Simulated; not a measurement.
Entries from a set of simulations; values are calculated unless marked as measured.

Simulated STM of Rh(111)-(√3×√3)R30°-Fe, hcp site. The cell holds 13 atoms: 12 Rh and 1 Fe. Its edges and angles: a = 4.654 Å, b = 4.654 Å, c = 25.906 Å, α = 90.0°, β = 90.0°, γ = 60.0°. Vacuum lies along c. The calculation used plane-wave DFT, PBE, built-in PAW; Tersoff-Hamann images (and 1 further level or step), with cutoff 420 eV, 18×18×1 k-mesh, Fermi-Dirac occupations, smearing width 0.05 eV, collinear spin, surface Rh(111)-(√3×√3)R30°-Fe, hcp site, biases (-0.1, -0.5, -1, 0.1, 0.5, 1) V, heights (3, 4.5) Å, PAW set soft 2, starting moments on Fe, summing to 3 μB in one of its runs. The work function is 3.32 eV, the filled states, sample bias -0.1 V, setpoint the mean density at 3 Å are corrugation 0.69 Å, highest over Fe and the filled states, sample bias -0.1 V, setpoint the mean density at 4.5 Å are corrugation 0.28 Å, highest over Fe. The filled states, sample bias -0.5 V, setpoint the mean density at 3 Å are corrugation 0.60 Å, highest over Fe, the filled states, sample bias -0.5 V, setpoint the mean density at 4.5 Å are corrugation 0.26 Å, highest over Fe and the filled states, sample bias -1 V, setpoint the mean density at 3 Å are corrugation 0.57 Å, highest over Fe. The filled states, sample bias -1 V, setpoint the mean density at 4.5 Å are corrugation 0.25 Å, highest over Fe, the empty states, sample bias +0.1 V, setpoint the mean density at 3 Å are corrugation 0.60 Å, highest over Fe and the empty states, sample bias +0.1 V, setpoint the mean density at 4.5 Å are corrugation 0.25 Å, highest over Fe. The empty states, sample bias +0.5 V, setpoint the mean density at 3 Å are corrugation 0.58 Å, highest over Fe. The empty states, sample bias +0.5 V, setpoint the mean density at 4.5 Å are corrugation 0.24 Å, highest over Fe. The empty states, sample bias +1 V, setpoint the mean density at 3 Å are corrugation 0.67 Å, highest over Fe and the empty states, sample bias +1 V, setpoint the mean density at 4.5 Å are corrugation 0.25 Å, highest over Fe. It took 4 runs, 23 min in all on 4 threads of Arm Neoverse V1, shared host (the runs of this entry). The bright spots lie over Fe in the filled states and over Fe in the empty states, with corrugations from 0.24 to 0.69 Å. Between 3 and 5 Å the density falls as exp(−2κz) with κ from 0.89 to 1.04 Å⁻¹, so the current drops by a factor of 6.0 to 8.0 per ångström. The run is spin-polarised, with a total moment of 4.01 μB a cell (absolute 4.93). The program's warnings: stability check not made and xc potential rough in thin density. Windows of 0.1 eV or less hold few states of the mesh, so their images are sensitive to sampling. The in-plane cell was held at the value typed in, not relaxed. Spin-orbit coupling is left out, which matters for the bands of elements this heavy.

[Hosts, paths, dates, database ids (printed as entryN), source tags and the programs' standing remarks are cut or masked in the printed files.]
